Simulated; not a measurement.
## Metal on semiconductor: SiC/ZrN

Wanted: barrier heights, local density of states and T(E) for SiC/ZrN. The semiconductor is SiC zinc blende(111), undoped, with its far face capped by hydrogen, and the metal is ZrN rock salt(111), with SiC wurtzite(0001) between them (whole bilayers). After relaxation the nearest pair at the metal is N–Si at 1.75 Å, along the normal. The common net has a side of 3.097 Å, which strains the semiconductor by +0.0 %, the layer between by +0.2 % and the metal by -4.8 %, against typed lattice constants near PBE's. The first steps treat the bulk crystals alone.

Calculated with an electronic-structure code; PBE DFT, plane waves, PAW files, in the first sound run; inputs show where later runs differ.

This is a report of a sequence of runs, with most program output left out.

## 1. Starting point

The structure is cubic, space group F-43m (No. 216). Conventional cell: a = 4.380 Å, b = 4.380 Å, c = 4.380 Å, α = 90.00°, β = 90.00°, γ = 90.00°. Nearest to Si lie 4 C at 1.90 Å. C has 4 Si at 1.90 Å nearest. Farther neighbours are not listed.

As a file:

```cif
data_structure
_symmetry_space_group_name_H-M 'P 1'
_symmetry_Int_Tables_number 1
_cell_length_a 3.0970
_cell_length_b 3.0970
_cell_length_c 7.5866
_cell_angle_alpha 90.000
_cell_angle_beta 90.000
_cell_angle_gamma 120.000
_cell_volume 63.02
loop_
_atom_site_label
_atom_site_type_symbol
_atom_site_fract_x
_atom_site_fract_y
_atom_site_fract_z
_atom_site_occupancy
Si1 Si 0.00000 0.00000 0.00000 1
C2 C 0.00000 0.00000 0.25000 1
Si3 Si 0.33333 0.66667 0.33333 1
C4 C 0.33333 0.66667 0.58333 1
Si5 Si 0.66667 0.33333 0.66667 1
C6 C 0.66667 0.33333 0.91667 1
```

## 2. Layer spacing of the electrode, electrode SiC zinc blende(111)

The electrode is held to the junction's net and relaxed along the normal; its spacing is used for the ideal lead layers.

Input file input.yaml:

```yaml
crystal:
  lattice:
    - [3.097, 0.0, 0.0]
    - [-1.5485, 2.6820806755, 0.0]
    - [0.0, 0.0, 7.5866014998]
  atoms:
    - { symbol: Si, position: [0.0, 0.0, 0.0] }
    - { symbol: C, position: [0.0, 0.0, 0.25] }
    - { symbol: Si, position: [0.3333333333, 0.6666666667, 0.3333333333] }
    - { symbol: C, position: [0.3333333333, 0.6666666667, 0.5833333333] }
    - { symbol: Si, position: [0.6666666667, 0.3333333333, 0.6666666667] }
    - { symbol: C, position: [0.6666666667, 0.3333333333, 0.9166666667] }
kpoints:
  mp_grid: { grid: [12, 12, 4] }
scf:
  occupations: { method: fermi_dirac, width: 0.1 }
  max_iter: 150
hamiltonian:
  xc: pbe
relax:
  f_tol: 0.01
  max_steps: 40
  cell: { fix: [a, b, angles] }
```

On the command line:

```console
$ dft run input.yaml --threads 4 --pin off --max-ram 16384MiB --backend cpu --events-out ev --progress --plain --runs-dir out
```

Elapsed: 5.5 s, on 4 threads of Arm Neoverse V2, shared host; peak memory 0.42 GiB; 19 s of CPU time.

Little changed from the start: no atom moved by 0.005 Å and no cell edge by 0.1 %.

This step gave:

```yaml
free_energy: -2661.4807 eV
fermi_energy: 10.07 eV
pressure: -0.01165 GPa
```

## 3. The strained electrode, electrode ZrN rock salt(111)

System of this step: ZrN. The structure is trigonal, space group R-3m (No. 166). The conventional cell has a = 3.097 Å, b = 3.097 Å, c = 8.234 Å, α = 90.00°, β = 90.00°, γ = 120.00°. Zr has 6 N at 2.25 Å nearest. Nearest to N lie 6 Zr at 2.25 Å. Farther neighbours and most contacts between anions are not listed.

input.yaml, the sections that differ from step 2:

```yaml
crystal:
  lattice:
    - [3.097, 0.0, 0.0]
    - [-1.5485, 2.6820806755, 0.0]
    - [0.0, 0.0, 8.2343885018]
  atoms:
    - { symbol: Zr, position: [0.0, 0.0, 0.0] }
    - { symbol: "N", position: [0.3333333333, 0.6666666667, 0.1666666667] }
    - { symbol: Zr, position: [0.6666666667, 0.3333333333, 0.3333333333] }
    - { symbol: "N", position: [0.0, 0.0, 0.5] }
    - { symbol: Zr, position: [0.3333333333, 0.6666666667, 0.6666666667] }
    - { symbol: "N", position: [0.6666666667, 0.3333333333, 0.8333333333] }
# kpoints, scf, hamiltonian, relax: as in step 2
```

The job ended after 5.7 s (4 threads; peak memory 0.46 GiB; 21 s of CPU time).

This run has no spin polarisation although its electron count is odd.

Relaxation path:

```tsv
step	energy less that of the first step (eV)	largest force component (eV/Å)	pressure (GPa)	volume (Å³)
1	0.0000	0.0000	17.55	68.40
2	0.0005	0.0000	14.95	68.96
3	-0.0015	0.0000	16.08	68.71
4*	-0.0024	0.0000	16.10	68.71
```

Relaxation steps marked * repeat the geometry before them on a plane-wave basis chosen anew for their cell, so energy and pressure can jump there.

The run keeps the 36 symmetry operations that it works with, so distortions that break them were not tested.

```tsv
conventional cell, symmetrised	before	after	change
a (Å)	3.097	3.097	-0.0 %
b (Å)	3.097	3.097	-0.0 %
c (Å)	8.234	8.272	+0.5 %
volume (Å³/atom)	11.40	11.45	+0.5 %
```

The relaxed structure:

```xyz
6
Lattice="3.0970 0.0000 0.0000 -1.5485 2.6821 0.0000 0.0000 0.0000 8.2721" Properties=species:S:1:pos:R:3 pbc="T T T"
Zr    0.0000    0.0000    0.0000
N     0.0000    1.7881    1.3787
Zr    1.5485    0.8940    2.7574
N     0.0000    0.0000    4.1361
Zr    0.0000    1.7881    5.5148
N     1.5485    0.8940    6.8935
```

Numbers from this step:

```
free energy  : -13713.4844 eV
Fermi energy : 18.58 eV
pressure     : 16.10 GPa
```

## 4. Relaxing the interfaces

System of this step: SiC/ZrN. The cell holds 20 atoms: 7 C, 7 Si, 3 N, 2 Zr and 1 H. Cell: a = 3.097 Å, b = 3.097 Å, c = 39.185 Å, α = 90.0°, β = 90.0°, γ = 120.0°. Vacuum lies along c.

The bonds at the contact set its dipole, and with it the barrier heights, so the interface is relaxed first in a short slab. The dipole correction removes the field between the unlike outer faces.

Input file input.yaml:

```yaml
crystal:
  lattice:
    - [3.097, 0.0, 0.0]
    - [-1.5485, 2.6820806755, 0.0]
    - [0.0, 0.0, 39.1851048545]
  atoms:
    - { symbol: C, position: [0.0, 0.0, 0.2041592087] }
    - { symbol: Si, position: [0.33333333, 0.66666667, 0.2202933187] }
    - { symbol: C, position: [0.33333333, 0.66666667, 0.2686956487] }
    - { symbol: Si, position: [0.66666667, 0.33333333, 0.2848297586] }
    - { symbol: C, position: [0.66666667, 0.33333333, 0.3332320886] }
    - { symbol: Si, position: [0.0, 0.0, 0.3493661986] }
    - { symbol: C, position: [0.0, 0.0, 0.3983644087] }
    - { symbol: Si, position: [0.33333333, 0.66666667, 0.4142536377] }
    - { symbol: C, position: [0.33333333, 0.66666667, 0.4629547704] }
    - { symbol: Si, position: [0.0, 0.0, 0.4788439994] }
    - { symbol: C, position: [0.0, 0.0, 0.5275451322] }
    - { symbol: Si, position: [0.33333333, 0.66666667, 0.5434343611] }
    - { symbol: C, position: [0.33333333, 0.66666667, 0.5921354939] }
    - { symbol: Si, position: [0.0, 0.0, 0.6080247229] }
    - { symbol: "N", position: [0.0, 0.0, 0.6557469379] }
    - { symbol: Zr, position: [0.33333333, 0.66666667, 0.6907704013] }
    - { symbol: "N", position: [0.66666667, 0.33333333, 0.7257938646] }
    - { symbol: Zr, position: [0.0, 0.0, 0.760817328] }
    - { symbol: "N", position: [0.33333333, 0.66666667, 0.7958407913] }
    - { symbol: H, position: [0.0, 0.0, 0.1760873175] }
kpoints:
  mp_grid: { grid: [8, 8, 1] }
scf:
  occupations: { method: fermi_dirac, width: 0.1 }
  max_iter: 150
hamiltonian:
  xc: pbe
efield:
  axis: 3
  dipole_correction: true
relax:
  f_tol: 0.04
  max_steps: 60
output:
  forces: true
```

Run time: 37 s. Hardware: 4 threads; peak memory 0.88 GiB.

The steps of the relaxation:

```tsv
step	energy less that of the first step (eV)	largest force component (eV/Å)
1	0.0000	5.8241
2	-1.5203	2.2300
3	-1.8926	0.9098
4	-1.9503	0.5242
5	-1.9551	0.1206
6	-1.9563	0.0691
7	-1.9566	0.0315
```

The run keeps the 6 symmetry operations that it works with, so distortions that break them were not tested.

The atoms that moved most (Å):

```tsv
atom	dx	dy	dz	length
N19	0.000	0.000	-0.490	0.490
N17	0.000	0.000	-0.323	0.323
Zr16	0.000	0.000	-0.206	0.206
C1	0.000	0.000	0.109	0.109
H20	0.000	0.000	0.103	0.103
Si12	0.000	0.000	0.074	0.074
Si14	0.000	0.000	0.074	0.074
Si2	0.000	0.000	0.073	0.073
```

The relaxed structure:

```cif
data_structure
_symmetry_space_group_name_H-M 'P 1'
_symmetry_Int_Tables_number 1
_cell_length_a 3.0970
_cell_length_b 3.0970
_cell_length_c 39.1851
_cell_angle_alpha 90.000
_cell_angle_beta 90.000
_cell_angle_gamma 120.000
_cell_volume 325.49
loop_
_atom_site_label
_atom_site_type_symbol
_atom_site_fract_x
_atom_site_fract_y
_atom_site_fract_z
_atom_site_occupancy
C1 C 0.00000 0.00000 0.20693 1
Si2 Si 0.33333 0.66667 0.22215 1
C3 C 0.33333 0.66667 0.27052 1
Si4 Si 0.66667 0.33333 0.28668 1
C5 C 0.66667 0.33333 0.33507 1
Si6 Si 0.00000 0.00000 0.35120 1
C7 C 0.00000 0.00000 0.39958 1
Si8 Si 0.33333 0.66667 0.41583 1
C9 C 0.33333 0.66667 0.46435 1
Si10 Si 0.00000 0.00000 0.48057 1
C11 C 0.00000 0.00000 0.52907 1
Si12 Si 0.33333 0.66667 0.54533 1
C13 C 0.33333 0.66667 0.59388 1
Si14 Si 0.00000 0.00000 0.60992 1
N15 N 0.00000 0.00000 0.65454 1
Zr16 Zr 0.33333 0.66667 0.68551 1
N17 N 0.66667 0.33333 0.71755 1
Zr18 Zr 0.00000 0.00000 0.76045 1
N19 N 0.33333 0.66667 0.78334 1
H20 H 0.00000 0.00000 0.17871 1
```

Numbers from this step:

```
free energy               : -15752.1124 eV
Fermi energy              : 5.282 eV
work function, upper face : 7.205 eV
work function, lower face : 3.062 eV
dipole moment             : -0.1902 e·Å
dipole field              : -0.1057 V/Å
```

The largest force component on a free atom ends at 0.031 eV/Å. The work functions of the outer faces are 3.06 and 7.21 eV.

## 5. T(E) from the semiconductor into the metal, atomic planes in the barrier 8, gap between the electrodes 11.89 Å

This step: PBE DFT, plane waves, PAW files; ballistic transmission by layer matching between semi-infinite leads.

System of this step: SiC/ZrN. The cell holds 36 atoms: 11 C, 11 Si, 7 N, 6 Zr and 1 H. Cell: a = 3.097 Å, b = 3.097 Å, c = 59.046 Å, α = 90.0°, β = 90.0°, γ = 120.0°. Regions: left electrode, 14 atoms (7 C and 7 Si); barrier, 8 atoms (4 C and 4 Si); right electrode, 13 atoms (7 N and 6 Zr). Vacuum lies along c.

The semiconductor is one lead and the metal the other. The lead's open channels mark its band edges against the Fermi level.

Input file input.yaml:

```yaml
crystal:
  lattice:
    - [3.097, 0.0, 0.0]
    - [-1.5485, 2.6820806755, 0.0]
    - [0.0, 0.0, 59.0459824731]
  atoms:
    - { symbol: C, position: [0.66666667, 0.33333333, 0.1371812215] }
    - { symbol: Si, position: [0.0, 0.0, 0.1478865957] }
    - { symbol: C, position: [0.0, 0.0, 0.1800066996] }
    - { symbol: Si, position: [0.33333333, 0.66666667, 0.1907120738] }
    - { symbol: C, position: [0.33333333, 0.66666667, 0.2228321777] }
    - { symbol: Si, position: [0.66666667, 0.33333333, 0.2335375519] }
    - { symbol: C, position: [0.66666667, 0.33333333, 0.2656576559] }
    - { symbol: Si, position: [0.0, 0.0, 0.27636303] }
    - { symbol: C, position: [0.0, 0.0, 0.308483134] }
    - { symbol: Si, position: [0.33333333, 0.66666667, 0.3191885082] }
    - { symbol: C, position: [0.33333333, 0.66666667, 0.3513086121] }
    - { symbol: Si, position: [0.66666667, 0.33333333, 0.3620139863] }
    - { symbol: C, position: [0.66666667, 0.33333333, 0.3941273385] }
    - { symbol: Si, position: [0.0, 0.0, 0.4048276414] }
    - { symbol: C, position: [0.0, 0.0, 0.4369382305] }
    - { symbol: Si, position: [0.33333333, 0.66666667, 0.4477219412] }
    - { symbol: C, position: [0.33333333, 0.66666667, 0.4799176341] }
    - { symbol: Si, position: [0.0, 0.0, 0.4906822692] }
    - { symbol: C, position: [0.0, 0.0, 0.5228716936] }
    - { symbol: Si, position: [0.33333333, 0.66666667, 0.5336625605] }
    - { symbol: C, position: [0.33333333, 0.66666667, 0.5658820414] }
    - { symbol: Si, position: [0.0, 0.0, 0.5765263087] }
    - { symbol: "N", position: [0.0, 0.0, 0.6061400367] }
    - { symbol: Zr, position: [0.33333333, 0.66666667, 0.6266931067] }
    - { symbol: "N", position: [0.66666667, 0.33333333, 0.6479539312] }
    - { symbol: Zr, position: [0.0, 0.0, 0.6713033708] }
    - { symbol: "N", position: [0.33333333, 0.66666667, 0.6946528104] }
    - { symbol: Zr, position: [0.66666667, 0.33333333, 0.71800225] }
    - { symbol: "N", position: [0.0, 0.0, 0.7413516896] }
    - { symbol: Zr, position: [0.33333333, 0.66666667, 0.7647011292] }
    - { symbol: "N", position: [0.66666667, 0.33333333, 0.7880505688] }
    - { symbol: Zr, position: [0.0, 0.0, 0.8114000083] }
    - { symbol: "N", position: [0.33333333, 0.66666667, 0.8347494479] }
    - { symbol: Zr, position: [0.66666667, 0.33333333, 0.8580988875] }
    - { symbol: "N", position: [0.0, 0.0, 0.8814483271] }
    - { symbol: H, position: [0.66666667, 0.33333333, 0.1185516729] }
kpoints:
  mp_grid: { grid: [12, 12, 1] }
scf:
  occupations: { method: fermi_dirac, width: 0.1 }
  max_iter: 150
hamiltonian:
  xc: pbe
efield:
  axis: 3
  dipole_correction: true
output:
  transmission:
    kmesh: [18, 18]
    e_range: [-2.5, 2.5]
    de: 0.05
    leads: [[5, 7], [28, 30]]
  dos: { projected: true, e_range: [-6, 5], de: 0.05 }
  write_potential: true
  write_density: true
  volumetric_format: npy
  elf: true
```

Elapsed: 2.5 min, on 4 threads; peak memory 2.5 GiB.

Numbers from this step:

| Quantity | Value |
| --- | --- |
| free energy | -37583.7398 eV |
| Fermi energy | 8.774 eV |
| level to which the leads are filled | 0 eV from the Fermi level |
| transmission at the Fermi level (a spin, zone mean) | 0 |
| channels of the lower lead | 0 |
| channels of the upper lead | 1.130 |
| potential step in the lower lead | 2.9 meV |
| potential step in the upper lead | 81.7 meV |

One spin. Table of transmission, zone mean by energy, zero at the Fermi level:

```tsv
energy (eV)	transmission, zone mean
-2.50	0.106
-2.35	0.120
-2.30	0.123
-2.15	0.0968
-2.00	0.0580
-1.95	0.0725
-1.80	0.0177
-1.65	0.0127
-1.55	0.0223
-1.45	0.00800
-1.35	0.0344
-1.30	0.00653
-1.10	0.00273
-0.95	0
-0.80	0
-0.60	0
-0.45	0
-0.25	0
-0.10	0
0.00	0
0.10	0
0.25	0
0.45	4.0e-5
0.60	2.2e-4
0.80	4.6e-4
0.95	8.3e-4
1.10	0.00116
1.30	0.00166
1.45	0.00217
1.65	0.00275
1.80	0.00305
2.00	0.00583
2.15	0.00923
2.35	0.0195
2.50	0.0378
```

One spin. The open channels, zone mean by energy, zero at the Fermi level:

```tsv
energy (eV)	lower lead	upper lead
-2.400	1.37	0.231
-2.200	1.30	0.287
-2.000	0.972	0.417
-1.800	0.75	0.417
-1.600	0.509	0.491
-1.400	0.361	0.620
-1.200	0.157	0.698
-1.000	0	0.772
-0.800	0	0.920
-0.600	0	0.994
-0.400	0	1.01
-0.200	0	1.05
0.000	0	1.13
0.200	0	1.30
0.400	0.00926	1.48
0.600	0.0648	1.52
0.800	0.0648	1.61
1.000	0.139	1.65
1.200	0.176	1.5
1.400	0.213	1.63
1.600	0.306	1.69
1.800	0.343	1.69
2.000	0.472	1.75
2.200	0.528	1.96
2.400	0.602	1.89
```

Projected DOS an atom over height of the atomic layer and energy from the Fermi level. Layers: H C Si C Si C Si C Si C Si C Si C Si C Si C Si C Si C Si N Zr N Zr N Zr N Zr N Zr N Zr N; projections on atoms miss part of the total, and the computed bands can run out at the top of the range; a column is the mean of 3 neighbouring layers, the last of those left over.

Ten even steps from '0' (0.00 states/eV) to '9' (1.67 states/eV), each cell a mean:
```
112121215352
111111216472
112121115452
101011115253
000001104342
000000004231
000000003231
000000002130
000000002131
000000001121
000000001127
000000001014
000101011113
121212141002
132323231004
232324331000
232323231100
233323231322
132322233544
122222126974
222212126653
211212123431
```
Columns: height of the atomic layer (Å) from 7.94 to 50.7 (not evenly spaced); rows upwards: energy from the Fermi level (eV) from -6 to 5.

ELF in the ca plane at fractional y = 0.333, with atoms of C and Si and N and Zr and H within 0.2 Å of it. It is the smooth field of the valence electrons, not physical close to the nuclei.

Ten even steps from '0' (0.02) to '9' (0.91), each cell a mean:
```
55311235541123553112331013687411113214774123
11100001110000111000011137867842111138768411
00000000000000000000000158715863211148328511
11100001110001111000111136878741111137778311
56421245642124564112431112577311113313663133
99733579973357997325652232132123225642111465
99844689984468998336752342111145325763113676
89733478873347897325652221243123224641111365
```
Columns run along c (16.0 Å, from fractional 0.48 to 0.75 of the cell), rows up along a (3.1 Å). Atoms in or near the plane, at fractional coordinates: N at (0.65, 0.67), Zr at (0.72, 0.67).

Valence density in the ca plane at fractional y = 0.333, with atoms of C and Si and N and Zr and H within 0.2 Å of it. It is the smooth field of the valence electrons, not physical close to the nuclei.

Ten steps, logarithmic in the rise over the least value, from '0' (0.0 e/Å³) to '9' (3.9 e/Å³), each cell a mean:
```
44322234432223443222333345676544333446887543
22210012221001222101122246898743222368999632
11100001110000111000012246999753222369999732
22210112221012222101122346898643323358998633
44322234432223443222334445666544434446776444
66543456554345665334555665444456555544444455
66543456654345665444566665433466655554334555
55433455543345554334555555444456545544444455
```
Columns run along c (16.0 Å, from fractional 0.48 to 0.75 of the cell), rows up along a (3.1 Å). Atoms in or near the plane, at fractional coordinates: N at (0.65, 0.67), Zr at (0.72, 0.67).

Electrostatic potential energy in the ca plane at fractional y = 0.333, with atoms of C and Si and N and Zr and H within 0.2 Å of it. With pseudopotentials it is smooth inside the atoms' cores, unlike the true potential.

Ten even steps from '0' (-47 eV) to '9' (11 eV), each cell a mean:
```
99999999999999999999999888878888889986335789
99999999999999999999999998412799999862001689
99999999999999999999999998200699999850000589
99999999999999999999999998513798999862001689
99999999999999999999998888888888889986446899
88889998888999888899998667898876788998888998
87789998778999877899987656898765688999889998
88889998888999888899998767899876789998778899
```
Columns run along c (16.0 Å, from fractional 0.48 to 0.75 of the cell; values clipped at the 3rd and 97th percentile), rows up along a (3.1 Å). Atoms in or near the plane, at fractional coordinates: N at (0.65, 0.67), Zr at (0.72, 0.67).

The semiconductor's channels close between -1.05 and +0.40 eV. In the worse lead the potential repeats within 82 meV, which the program flags as too much for a lead, so the metal lead, which has this step, is on the short side. At one or more of this run's solves the program warned of density in the dipole ramp over its bound, where dipole, forces and levels can be off.

(Part 1 of 2 ends here.)

[Logs are printed without paths, hosts, clocks, repeated set-up lines and the standing remarks that a program may print on its own settings, such as how far it seeks lower states.]

[Hosts, paths, dates, database ids (printed as entryN), source tags and the programs' standing remarks are cut or masked in the printed files.]
